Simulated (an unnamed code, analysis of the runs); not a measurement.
# Scatterers in a linear Pd chain, part 3 of 4

Aim: how strongly do single defects scatter electrons in this chain?

unnamed code; DFT LDA, plane waves, PAW; relaxation of a chain's period (the session's first sound run).

So far. Step 3 (The wire at its relaxed period): At the computed energy nearest the Fermi level there are 4 channels a spin, and the thermal average gives 4.00 G₀. Step 4 (Relaxing the junction): The largest force component on a free atom ends at 0.007 eV/Å, under the limit of 0.03. S ends nearest to Pd at 2.08 Å and Pd at 2.08 Å.

## 5. The open system, 13 atoms, defect S set into the chain

This step: DFT LDA, plane waves, PAW; transmission of a junction in a chain (unnamed code).

The cell is now read as a scatterer between two semi-infinite leads, named by two sites one period apart. The scattering states in its self-consistent potential are matched to the leads' states at each energy. One point across is taken, as for a wire in vacuum.

input.yaml reads:

```yaml
crystal:
  lattice:
    - [7.5, 0.0, 0.0]
    - [0.0, 7.5, 0.0]
    - [0.0, 0.0, 29.9289382701]
  atoms:
    - { symbol: Pd, position: [0.5, 0.5, 0.0] }
    - { symbol: Pd, position: [0.5, 0.5, 0.077623698] }
    - { symbol: Pd, position: [0.5, 0.5, 0.155247395] }
    - { symbol: Pd, position: [0.5, 0.5, 0.232871093] }
    - { symbol: Pd, position: [0.5, 0.5, 0.3118956574] }
    - { symbol: Pd, position: [0.5, 0.5, 0.3910494315] }
    - { symbol: Pd, position: [0.5, 0.5, 0.470128881] }
    - { symbol: Pd, position: [0.5, 0.5, 0.6088534665] }
    - { symbol: Pd, position: [0.5, 0.5, 0.6879798608] }
    - { symbol: Pd, position: [0.5, 0.5, 0.767128907] }
    - { symbol: Pd, position: [0.5, 0.5, 0.844752605] }
    - { symbol: Pd, position: [0.5, 0.5, 0.922376302] }
    - { symbol: S, position: [0.5, 0.5, 0.5394879474] }
kpoints:
  mp_grid: { grid: [1, 1, 5] }
scf:
  occupations: { method: fermi_dirac, width: 0.05 }
hamiltonian:
  xc: lda
output:
  transmission:
    e_range: [-2, 2]
    de: 0.035
    kmesh: [1, 1]
    reduced_basis: true
    leads: [[11, 0]]
  dos: { projected: true, e_range: [-4, 3] }
  write_potential: true
  write_density: true
  volumetric_format: npy
  elf: true
```

Command:

```console
dft run input.yaml --threads 4 --pin off --max-ram 8192MiB --backend cpu --events-out ev --progress --plain --runs-dir out
```

Numbers of over 12 decimals in the logs are rounded to 6 here.

Output:

```text
[...]
Crystal: 13 atoms, lattice volume = 1683.503 Å³
Basis set: ecut = 420 eV, 32909 PW (Γ)
Bands: 134, of which v1, the nominal top of the filled ones, is band 111 counted from 1 (110 counted from 0)
Symmetry: 8 space group operations
[...]
k-points: 3 of 5 (time reversal used)
[...]
SCF iter   1: F=—  HF=-82967.748186 eV  |F-HF|=—  |Δ(HF+E_count)|=         —  Δρ=1.97e-2  dr2=2.91e1  ethr=1.77e-3  ⟨swp⟩=7.0  Hψ=1846  notcnv=0  defer=7
[...]
SCF iter  14: F=-82966.749804 eV  HF=-82966.749804 eV  |F-HF|=3.64e-8  |Δ(HF+E_count)|=   3.70e-9  Δρ=1.38e-6  dr2=4.40e-8  ethr=4.50e-11  ⟨swp⟩=12.0  Hψ=1086  notcnv=0
SCF 1 converged in 14 iterations: F = -82966.749804 eV  dr2 = 4.40e-8
[...]
transmission: 37 of 222 steps passed
transmission: 74 of 222 steps passed
[...]
transmission: 222 of 222 steps passed
SCF converged after 14 iterations
Free energy (F): -82966.749804 eV
[...]
Internal energy: -82966.524519 eV  (E = F + TS)
E sigma→0 (E₀):  -82966.637162 eV
Entropy (-TS):   -0.225285 eV (-17.330 meV/atom)
Fermi energy:    -2.985466 eV
[...]
--- Band table (eV) ---
  k-point 0: bands = [... 107 lower, -3.3833, -3.3650, -3.0221, -3.0113, -2.9181, -2.8227, -2.8227, -2.7899, ... 19 higher]
  k-point 1: bands = [... 107 lower, -3.2807, -3.2807, -3.0966, -3.0164, -2.8710, -2.8710, -2.8350, -2.7888, ... 19 higher]
  k-point 2: bands = [... 107 lower, -3.2122, -3.1427, -3.1427, -3.0097, -2.9701, -2.9701, -2.7970, -2.7204, ... 19 higher]
--- Transmission ---
  basis      : 497 plane waves across, 37 finite elements along
  points     : 1, standing for a mesh of 1 x 1
[...]
crystal 0  : Pd1, at the sites [11, 0], period 2.3232 Å, over 16.26 Å; its Hamiltonian steps by up to 5.9 meV
[...]
filled         : 14.1 meV over the level at which it is neutral
    channels       : 4.000000e0 a spin
[...]
junction   : crystal 0 to crystal 0, 0.46 to 28.07 Å
    transmission   : 2.418851e0 a spin
    error estimate : 9.025736e-4 a spin from the reduction of the transverse basis, at the most 5.405254e-3 at -1.580000 eV
    conductance    : 3.3051e14 S/m² at 300 K (3.3031e14 on every other energy)
    error estimate : 0.1 % from the energy spacing and 0.0 % from band edges of the leads and from resonances (wavevectors taken as independent; lower de), 0.0 % from the reduction of the transverse basis, 0.6 % from the steps of its leads' Hamiltonians or their offsets (lay more layers), 0.7 % from the distance to neutral
    resistance     : 1.2106e-3 Ω µm² beyond half of each lead's own
```

Wall time 54 s (4 threads of Intel Xeon at 2.80GHz (Skylake/Cascade Lake), shared host); peak memory 3 GiB; 3.2 min of CPU time.

This step gave:

| Property | Result |
| --- | --- |
| energy at zero smearing | -82966.6372 eV |
| transmission at the energy nearest the Fermi level, one spin | 2.419 |
| step of the lead's Hamiltonian | 5.9 meV |
| conductance of the junction | 2.399 G₀ |

The transmission, one spin by energy, zero at the Fermi level:

| energy (eV) | transmission, one spin |
| --- | --- |
| -2.000 | 2.62 |
| -1.895 | 2.60 |
| -1.790 | 2.57 |
| -1.685 | 2.54 |
| -1.615 | 2.51 |
| -1.580 | 3.89 |
| -1.510 | 2.46 |
| -1.405 | 2.39 |
| -1.300 | 2.33 |
| -1.195 | 2.27 |
| -1.090 | 2.20 |
| -0.985 | 2.17 |
| -0.915 | 2.20 |
| -0.810 | 2.28 |
| -0.705 | 2.32 |
| -0.600 | 2.26 |
| -0.495 | 2.30 |
| -0.390 | 2.38 |
| -0.285 | 2.45 |
| -0.215 | 2.48 |
| -0.145 | 2.49 |
| -0.110 | 2.48 |
| -0.005 | 2.42 |
| 0.100 | 2.22 |
| 0.205 | 1.55 |
| 0.310 | 0.602 |
| 0.415 | 0.501 |
| 0.485 | 0.457 |
| 0.590 | 0.411 |
| 0.695 | 0.378 |
| 0.800 | 0.355 |
| 0.905 | 0.337 |
| 1.010 | 0.324 |
| 1.115 | 0.315 |
| 1.185 | 0.310 |
| 1.290 | 0.304 |
| 1.395 | 0.300 |
| 1.500 | 0.297 |
| 1.605 | 0.295 |
| 1.710 | 0.294 |
| 1.815 | 0.293 |
| 1.885 | 0.293 |

Open channels of the lead, one spin against energy, zero at the Fermi level:

| energy (eV) | open channels of the lead, one spin |
| --- | --- |
| -2.000 | 3 |
| -1.790 | 3 |
| -1.615 | 5 |
| -1.405 | 5 |
| -1.195 | 5 |
| -0.985 | 5 |
| -0.810 | 6 |
| -0.600 | 4 |
| -0.390 | 4 |
| -0.215 | 4 |
| -0.005 | 4 |
| 0.205 | 4 |
| 0.415 | 1 |
| 0.590 | 1 |
| 0.800 | 1 |
| 1.010 | 1 |
| 1.185 | 1 |
| 1.395 | 1 |
| 1.605 | 1 |
| 1.815 | 1 |

Projected DOS an atom over height of the atomic layer and energy from the Fermi level. Layers: Pd Pd Pd Pd Pd Pd Pd S Pd Pd Pd Pd Pd (hydrogen named only where alone); broadened by a Gaussian of 0.15 eV, since few k-points sample the long cell.

Ten even steps from '0' (0.00 states/eV) to '9' (7.69 states/eV), each cell a mean:
```
0000000000000
0000000000000
0000000000000
0000000100000
1111111311111
2222211211222
1122211111221
1111211111211
3323731113632
6555661116645
5555573037546
5566456075565
5554249094255
2211122022122
1111111011111
1111111011101
1111211011101
1102111011110
1112122022121
1232122022222
3321011001123
1110014441001
```
Columns: height of the atomic layer (Å) from 0 to 27.6 (not evenly spaced); rows upwards: energy from the Fermi level (eV) from -3.98 to 1.47.

ELF in the ca plane at fractional y = 0.500, with atoms of Pd and S within 0.2 Å of it. It is the smooth field of the valence electrons, not physical close to the nuclei.

Ten even steps from '0' (0.00) to '9' (0.82), each cell a mean:
```
00000000000000000000000000000000000000000000
00000000000000000000000000000000000000000000
00000000000000000000000000000000000000000000
10000011111111000001100000000011000001111111
11111111111111111111111112111111111111111111
21111122222111111122222345432222211111112222
22222222222222222223323688863233222222222222
54222454322345432245533899984355422245432234
66323666522566642356654886894466632456653256
35424534533643552464464840484553642553463355
56424645533555642465554862694554642465553255
65323566422456532256644899984456522356642245
33222333222233322234323799973234322233322223
22111222222222211122222467642222211122222222
11111111111111111112211223321122111111111111
11000111111111100011110001000111100011111111
00000000000000000000000000000000000000000000
00000000000000000000000000000000000000000000
00000000000000000000000000000000000000000000
00000000000000000000000000000000000000000000
```
Columns run along c (16.0 Å, from fractional 0.24 to 0.77 of the cell), rows up along a (7.5 Å). Atoms in or near the plane, at fractional coordinates: Pd at (0.31, 0.50), Pd at (0.39, 0.50), Pd at (0.47, 0.50), Pd at (0.61, 0.50), Pd at (0.69, 0.50), Pd at (0.77, 0.50), S at (0.54, 0.50).

Valence density in the ca plane at fractional y = 0.500, with atoms of Pd and S within 0.2 Å of it. It is the smooth field of the valence electrons, not physical close to the nuclei.

Values in e/Å³, 11 rows by 16 columns, each cell a mean:
```
 0  0  0  0  0  0  0  0  0  0  0  0  0  0  0  0
 0  0  0  0  0  0  0  0  0  0  0  0  0  0  0  0
 0  0  0  0  0  0  0  0  0  0  0  0  0  0  0  0
 0  0  0  0  0  0  0  0  0  0  0  0  0  0  0  0
 4  1  5  1  4  2  2  4  1  1  1  5  1  5  2  3
 8  2 11  1  9  5  4  9  1  1  3 11  1 10  4  5
 2  1  3  0  2  1  1  2  1  1  1  3  0  2  1  1
 0  0  0  0  0  0  0  0  0  0  0  0  0  0  0  0
 0  0  0  0  0  0  0  0  0  0  0  0  0  0  0  0
 0  0  0  0  0  0  0  0  0  0  0  0  0  0  0  0
 0  0  0  0  0  0  0  0  0  0  0  0  0  0  0  0
```
Columns run along c (16.0 Å, from fractional 0.24 to 0.77 of the cell), rows up along a (7.5 Å). Atoms in or near the plane, at fractional coordinates: Pd at (0.31, 0.50), Pd at (0.39, 0.50), Pd at (0.47, 0.50), Pd at (0.61, 0.50), Pd at (0.69, 0.50), Pd at (0.77, 0.50), S at (0.54, 0.50).

Electrostatic potential energy in the ca plane at fractional y = 0.500, with atoms of Pd and S within 0.2 Å of it. With pseudopotentials it is smooth inside the atoms' cores, unlike the true potential.

Ten even steps from '0' (-60 eV) to '9' (3 eV), each cell a mean:
```
99999999999999999999999999999999999999999999
99999999999999999999999999999999999999999999
99999999999999999999999999999999999999999999
99999999999999999999999999999999999999999999
99999999999999999999999999999999999999999999
99999999999999999999999999999999999999999999
99999999999999999999999999999999999999999999
57898756899865789875679876789865789875689986
13686311488411268631147632367411268631148851
00575000277200047510026434346200057500027730
01585100377300158510037533257300158510037730
35788534688643578753368754578643578853468864
88999888999988899988889988899988899988889998
99999999999999999999999999999999999999999999
99999999999999999999999999999999999999999999
99999999999999999999999999999999999999999999
99999999999999999999999999999999999999999999
99999999999999999999999999999999999999999999
99999999999999999999999999999999999999999999
99999999999999999999999999999999999999999999
```
Columns run along c (16.0 Å, from fractional 0.24 to 0.77 of the cell; values clipped at the 3rd and 97th percentile), rows up along a (7.5 Å). Atoms in or near the plane, at fractional coordinates: Pd at (0.31, 0.50), Pd at (0.39, 0.50), Pd at (0.47, 0.50), Pd at (0.61, 0.50), Pd at (0.69, 0.50), Pd at (0.77, 0.50), S at (0.54, 0.50).

By hand: the program gives 3.3051 × 10^14 S/m² over the cell's cross-section of 56.25 Å² = 5.625 × 10^-19 m², so one cell conducts 1.859 × 10^-4 S. Divided by G0 = 2e²/h = 7.748 × 10^-5 S this is 2.40 G0, a resistance of 5.38 kΩ.

The conductance is 2.40 G₀, with 4 channels a spin open in the lead. The lead's Hamiltonian steps by 5.9 meV, which the program lets pass, though it counts in the error estimate.

## 6. Conductance and thermopower from T(E), 13 atoms

This step: Landauer integrals over the computed T(E), interpolated linearly between its energies (analysis of the runs above).

Conductance and thermopower are moments of T(E) over the thermal window; sliding the window along E stands for a gate that leaves T(E) rigid.

This step gave:

- conductance at 300 K, interpolated from T(E): 2.398 G₀
- thermopower at 300 K: 4.097 μV/K
- Lorenz number over L0: 0.9767

T(E) held rigid; rough near sharp steps of T(E). Table of conductance at 300 K by shift of the leads' level:

| shift of the leads' level (eV) | conductance at 300 K (G₀) |
| --- | --- |
| -1.65 | 2.65 |
| -1.55 | 2.82 |
| -1.45 | 2.44 |
| -1.40 | 2.39 |
| -1.30 | 2.33 |
| -1.20 | 2.27 |
| -1.10 | 2.21 |
| -1.05 | 2.19 |
| -0.95 | 2.18 |
| -0.85 | 2.24 |
| -0.75 | 2.30 |
| -0.65 | 2.29 |
| -0.60 | 2.27 |
| -0.50 | 2.30 |
| -0.40 | 2.37 |
| -0.30 | 2.44 |
| -0.20 | 2.48 |
| -0.15 | 2.48 |
| -0.05 | 2.45 |
| 0.05 | 2.31 |
| 0.15 | 1.92 |
| 0.20 | 1.50 |
| 0.30 | 0.697 |
| 0.40 | 0.519 |
| 0.50 | 0.452 |
| 0.60 | 0.408 |
| 0.65 | 0.392 |
| 0.75 | 0.366 |
| 0.85 | 0.346 |
| 0.95 | 0.332 |
| 1.05 | 0.321 |
| 1.10 | 0.316 |
| 1.20 | 0.309 |
| 1.30 | 0.303 |
| 1.40 | 0.299 |
| 1.45 | 0.298 |
| 1.55 | 0.296 |
| 1.65 | 0.294 |

T(E) held rigid; rough near sharp steps of T(E). Thermopower at 300 K against shift of the leads' level:

shift of the leads' level (eV), thermopower at 300 K (μV/K) and a bar from the least value:
```
    -1.65       -8.6 
    -1.55       11.9 ###########
    -1.45        4.2 #######
    -1.40        2.4 ######
    -1.30        2.0 ######
    -1.20        1.9 ######
    -1.10        1.6 ######
    -1.05        1.1 #####
    -0.95       -1.1 ####
    -0.85       -2.3 ####
    -0.75       -0.9 ####
    -0.65        1.1 #####
    -0.60        0.4 #####
    -0.50       -1.9 ####
    -0.40       -2.3 ####
    -0.30       -1.6 ####
    -0.20       -0.6 ####
    -0.15        0.2 #####
    -0.05        2.3 ######
     0.05        7.2 #########
     0.15       25.0 ###################
     0.20       45.2 ##############################
     0.30       43.7 #############################
     0.40       13.7 ############
     0.50        8.6 ##########
     0.60        6.5 ########
     0.65        5.7 ########
     0.75        4.5 #######
     0.85        3.6 #######
     0.95        2.8 ######
     1.05        2.2 ######
     1.10        1.9 ######
     1.20        1.5 ######
     1.30        1.1 #####
     1.40        0.8 #####
     1.45        0.7 #####
     1.55        0.5 #####
     1.65        0.3 #####
```

The two levels move by half the bias each and T(E) is held rigid. Current from the zero-bias T(E) against bias:

| bias (V) | current from the zero-bias T(E) (μA) |
| --- | --- |
| 0.000 | 0 |
| 0.100 | 18.5 |
| 0.200 | 36.8 |
| 0.300 | 54.4 |
| 0.400 | 70.7 |
| 0.500 | 85.1 |
| 0.600 | 97.8 |
| 0.700 | 110 |
| 0.800 | 121 |
| 0.900 | 132 |
| 1.000 | 143 |
| 1.100 | 153 |
| 1.200 | 164 |
| 1.300 | 174 |
| 1.400 | 185 |
| 1.500 | 195 |
| 1.600 | 205 |
| 1.700 | 215 |
| 1.800 | 225 |
| 1.900 | 235 |
| 2.000 | 245 |

By hand, Mott's formula: S = −(π²k²T/3e) d ln T/dE, and π²k²T/3e = 7.33 μV/K × eV at 300 K. The computed T is 2.47 at -0.075 eV and 2.31 at +0.065 eV, so d ln T/dE ≈ -0.487 per eV and S ≈ 3.57 μV/K, against 4.10 from the integrals.

The thermopower is 4.10 μV/K. The Lorenz ratio is 0.98, where the Wiedemann-Franz law gives 1. Moving the level by up to 0.1 eV either way gives 1.1 to 13 μV/K.

## 7. Transmission between the leads, 12 atoms, defect one atom moved sideways, not relaxed

This step: DFT LDA, plane waves, PAW; transmission of a junction in a chain (unnamed code).

System of this step: linear Pd chain, one atom moved sideways, not relaxed. The cell holds 12 atoms: 12 Pd. Cell: a = 7.500 Å, b = 7.500 Å, c = 27.878 Å, α = 90.0°, β = 90.0°, γ = 90.0°. Regions: held atoms, 8 atoms (8 Pd); free atoms, 4 atoms (4 Pd). Vacuum lies along a and b. The structure's axis is c.

The transmission is computed for this geometry in the same way.

input.yaml reads:

```yaml
crystal:
  lattice:
    - [7.5, 0.0, 0.0]
    - [0.0, 7.5, 0.0]
    - [0.0, 0.0, 27.8783382701]
  atoms:
    - { symbol: Pd, position: [0.5, 0.5, 0.0] }
    - { symbol: Pd, position: [0.5, 0.5, 0.083333333] }
    - { symbol: Pd, position: [0.5, 0.5, 0.166666667] }
    - { symbol: Pd, position: [0.5, 0.5, 0.25] }
    - { symbol: Pd, position: [0.5, 0.5, 0.333333333] }
    - { symbol: Pd, position: [0.5, 0.5, 0.416666667] }
    - { symbol: Pd, position: [0.553333333, 0.5, 0.5] }
    - { symbol: Pd, position: [0.5, 0.5, 0.583333333] }
    - { symbol: Pd, position: [0.5, 0.5, 0.666666667] }
    - { symbol: Pd, position: [0.5, 0.5, 0.75] }
    - { symbol: Pd, position: [0.5, 0.5, 0.833333333] }
    - { symbol: Pd, position: [0.5, 0.5, 0.916666667] }
kpoints:
  mp_grid: { grid: [1, 1, 5] }
scf:
  occupations: { method: fermi_dirac, width: 0.05 }
hamiltonian:
  xc: lda
output:
  transmission:
    e_range: [-2, 2]
    de: 0.035
    kmesh: [1, 1]
    reduced_basis: true
    leads: [[11, 0]]
  dos: { projected: true, e_range: [-4, 3] }
  write_potential: true
  write_density: true
  volumetric_format: npy
```

Output:

```text
[...]
Crystal: 12 atoms, lattice volume = 1568.157 Å³
Basis set: ecut = 420 eV, 30693 PW (Γ)
Bands: 130, of which v1, the nominal top of the filled ones, is band 108 counted from 1 (107 counted from 0)
Symmetry: 4 space group operations
[...]
k-points: 3 of 5
[...]
SCF iter   1: F=—  HF=-82096.813417 eV  |F-HF|=—  |Δ(HF+E_count)|=         —  Δρ=1.17e-2  dr2=2.28e0  ethr=1.77e-3  ⟨swp⟩=6.0  Hψ=1520  notcnv=0  defer=16
[...]
SCF iter  10: F=-82096.412725 eV  HF=-82096.412725 eV  |F-HF|=6.12e-8  |Δ(HF+E_count)|=   1.38e-8  Δρ=2.04e-6  dr2=9.11e-8  ethr=4.63e-11  ⟨swp⟩=55.3  Hψ=1692  notcnv=0
SCF 1 converged in 10 iterations: F = -82096.412725 eV  dr2 = 9.11e-8
[...]
transmission: 35 of 210 steps passed
transmission: 70 of 210 steps passed
[...]
transmission: 210 of 210 steps passed
SCF converged after 10 iterations
Free energy (F): -82096.412725 eV
[...]
Internal energy: -82096.195947 eV  (E = F + TS)
E sigma→0 (E₀):  -82096.304336 eV
Entropy (-TS):   -0.216778 eV (-18.065 meV/atom)
Fermi energy:    -2.902850 eV
[...]
--- Band table (eV) ---
  k-point 0: bands = [... 104 lower, -3.1767, -3.1380, -3.0962, -3.0649, -2.8792, -2.8712, -2.6647, -2.6577, ... 18 higher]
  k-point 1: bands = [... 104 lower, -3.2418, -3.0467, -3.0133, -2.9972, -2.9351, -2.7774, -2.7059, -2.6609, ... 18 higher]
  k-point 2: bands = [... 104 lower, -3.3134, -3.1447, -2.9024, -2.8808, -2.8140, -2.7807, -2.7253, -2.7188, ... 18 higher]
--- Transmission ---
  basis      : 497 plane waves across, 35 finite elements along
  points     : 1, standing for a mesh of 1 x 1
[...]
filled         : 6.5 meV under the level at which it is neutral
    channels       : 4.000000e0 a spin
[...]
junction   : crystal 0 to crystal 0, 0.46 to 26.02 Å
    transmission   : 3.934521e0 a spin
[...]
conductance    : 5.4166e14 S/m² at 300 K (5.4165e14 on every other energy)
[...]
resistance     : 3.1202e-5 Ω µm² beyond half of each lead's own
```

Elapsed: 44 s, on 4 threads; peak memory 2.6 GiB; 2.6 min of CPU time.

Numbers from this step:

```yaml
energy_at_zero_smearing: -82096.3043 eV
transmission_at_the_energy_nearest_the_fermi_level_one_spin: 3.935
step_of_the_lead_s_hamiltonian: 3.9 meV
conductance_of_the_junction: 3.932 G₀
```

Transmission, one spin against energy, zero at the Fermi level:

| energy (eV) | transmission, one spin |
| --- | --- |
| -2.00 | 2.99 |
| -1.90 | 2.99 |
| -1.79 | 2.99 |
| -1.69 | 2.99 |
| -1.58 | 3.51 |
| -1.48 | 4.31 |
| -1.37 | 4.75 |
| -1.23 | 4.97 |
| -1.12 | 4.95 |
| -1.02 | 4.91 |
| -0.92 | 4.80 |
| -0.84 | 5.49 |
| -0.81 | 5.41 |
| -0.70 | 3.34 |
| -0.60 | 3.77 |
| -0.49 | 3.86 |
| -0.39 | 3.90 |
| -0.28 | 3.92 |
| -0.18 | 3.93 |
| -0.07 | 3.94 |
| -0.04 | 3.94 |
| -0.01 | 3.93 |
| 0.07 | 3.93 |
| 0.17 | 3.87 |
| 0.28 | 1.08 |
| 0.38 | 0.999 |
| 0.48 | 0.999 |
| 0.59 | 0.999 |
| 0.69 | 0.999 |
| 0.80 | 0.999 |
| 0.91 | 0.999 |
| 1.01 | 0.998 |
| 1.11 | 0.998 |
| 1.22 | 0.998 |
| 1.36 | 0.998 |
| 1.47 | 0.998 |
| 1.57 | 0.998 |
| 1.68 | 0.998 |
| 1.78 | 0.998 |
| 1.89 | 0.998 |
| 1.99 | 0.998 |

The open channels of the lead, one spin by energy, zero at the Fermi level:

| energy (eV) | open channels of the lead, one spin |
| --- | --- |
| -2.00 | 3 |
| -1.90 | 3 |
| -1.79 | 3 |
| -1.69 | 3 |
| -1.58 | 5 |
| -1.48 | 5 |
| -1.37 | 5 |
| -1.23 | 5 |
| -1.12 | 5 |
| -1.02 | 5 |
| -0.92 | 5 |
| -0.81 | 6 |
| -0.70 | 4 |
| -0.60 | 4 |
| -0.49 | 4 |
| -0.39 | 4 |
| -0.28 | 4 |
| -0.18 | 4 |
| -0.07 | 4 |
| -0.01 | 4 |
| 0.07 | 4 |
| 0.17 | 4 |
| 0.28 | 2 |
| 0.38 | 1 |
| 0.48 | 1 |
| 0.59 | 1 |
| 0.69 | 1 |
| 0.80 | 1 |
| 0.91 | 1 |
| 1.01 | 1 |
| 1.11 | 1 |
| 1.22 | 1 |
| 1.36 | 1 |
| 1.47 | 1 |
| 1.57 | 1 |
| 1.68 | 1 |
| 1.78 | 1 |
| 1.89 | 1 |
| 1.99 | 1 |

Projected DOS an atom over height of the atomic layer and energy from the Fermi level. Layers: Pd Pd Pd Pd Pd Pd Pd Pd Pd Pd Pd Pd (hydrogen named only where alone); broadened by a Gaussian of 0.15 eV, since few k-points sample the long cell.

Ten even steps from '_' (0.00 states/eV) to '@' (4.57 states/eV), each cell a mean:
```
________________________
________________________
________________________
________________________
::::::::::::::::::::::::
========================
------------------------
::::::::::------::::::::
++++++++++**##**++++++++
@@@@@@@@@@@@@@@@@@@@@@@@
%%%%%%@@%%@@@@@@%%@@%%%%
@@@@@@@@@@@@@@@@@@@@@@@@
@@@@@@@@@@##**##@@@@@@@@
----------::--::--------
..::..::..::::::..::..::
::::::::::::::::::::::::
::..::::..::::::..::::..
::::::::::::--::::::::::
::--::::----------::::--
==------==------==------
======++==::::::==++====
::::::::..........::::::
```
Columns: height of the atomic layer (Å) from 0 to 25.6; rows upwards: energy from the Fermi level (eV) from -3.98 to 1.47.

The conductance is 3.93 G₀, with 4 channels a spin open in the lead. The lead's Hamiltonian steps by 3.9 meV, which the program lets pass, though it counts in the error estimate.

(Continued in part 4 of 4.)

[Logs are printed without paths, hosts, clocks, repeated set-up lines and the standing remarks that a program may print on its own settings, such as how far it seeks lower states.]

[Hosts, paths, dates, database ids (printed as entryN), source tags and the programs' standing remarks are cut or masked in the printed files.]
